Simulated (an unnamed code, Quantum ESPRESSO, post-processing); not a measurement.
# Calculated records

4 layers of V in Al(111), on the host's sites: ballistic transmission. The cell holds 24 atoms: 20 Al and 4 V. Cell: a = 2.857 Å, b = 2.857 Å, c = 54.214 Å, α = 90.0°, β = 90.0°, γ = 60.0°. It derives from Al. Regions: left lead, 9 atoms (9 Al); channel, 6 atoms (4 V and 2 Al); right lead, 9 atoms (9 Al). The structure is stacked along c, and the current runs across the ab planes. The calculation used plane-wave DFT, PBE, GBRV ultrasoft pseudopotentials (and 3 further levels or steps) in Quantum ESPRESSO 7.5, the unnamed code and post-processing, with cutoff 40 Ry, smearing, Marzari-Vanderbilt smearing, smearing width 0.01 Ry, SCF threshold 1.00e-7 Ry, gbrv-pbe-1.5 potentials, 10×10×1 k-mesh, mpi ranks 4, pools 4, omp threads 1, 4 layers in one of its runs. The conductance from T at the Fermi level, a cell (G₀ = 2e²/h) is 0.579 G₀, the conductance per area is 635 S/μm² and the lead channels per spin are 1.26. The the same conductance by the unnamed code is 0.618 G₀. The junction conducts 0.579 G₀ a cell at the Fermi level (PBE, GBRV ultrasoft). At the Fermi level the junction passes 46 % of what the leads offer. This run has no spin polarisation, although V can carry a moment. The mean rests on 19 distinct points, the heaviest weighing 0.08, and the mesh was not tested, so even the second digit is unsure. The geometry is as built, not relaxed, and the leads are short.

Wall times in the study that this comes from, which may hold more runs than are used here (PBE, Al5V, 24 atoms), on shared hosts:

| program | run | k-mesh | cutoff | hardware | wall time |
| --- | --- | --- | --- | --- | --- |
| unnamed code | SCF and transmission | 10×10×1 | 420 eV | 4 threads of Arm Neoverse V2 | 19 s |

Each time is that of one step. Some steps read the files of earlier runs, which need not all be listed here.

[Hosts, paths, dates, database ids (printed as entryN), source tags and the programs' standing remarks are cut or masked in the printed files.]

[Maps of the electrostatic potential energy from the unnamed code leave out the sawtooth potential of an applied field or a dipole correction, so their vacuum need not be flat; planar profiles and work functions include it.]
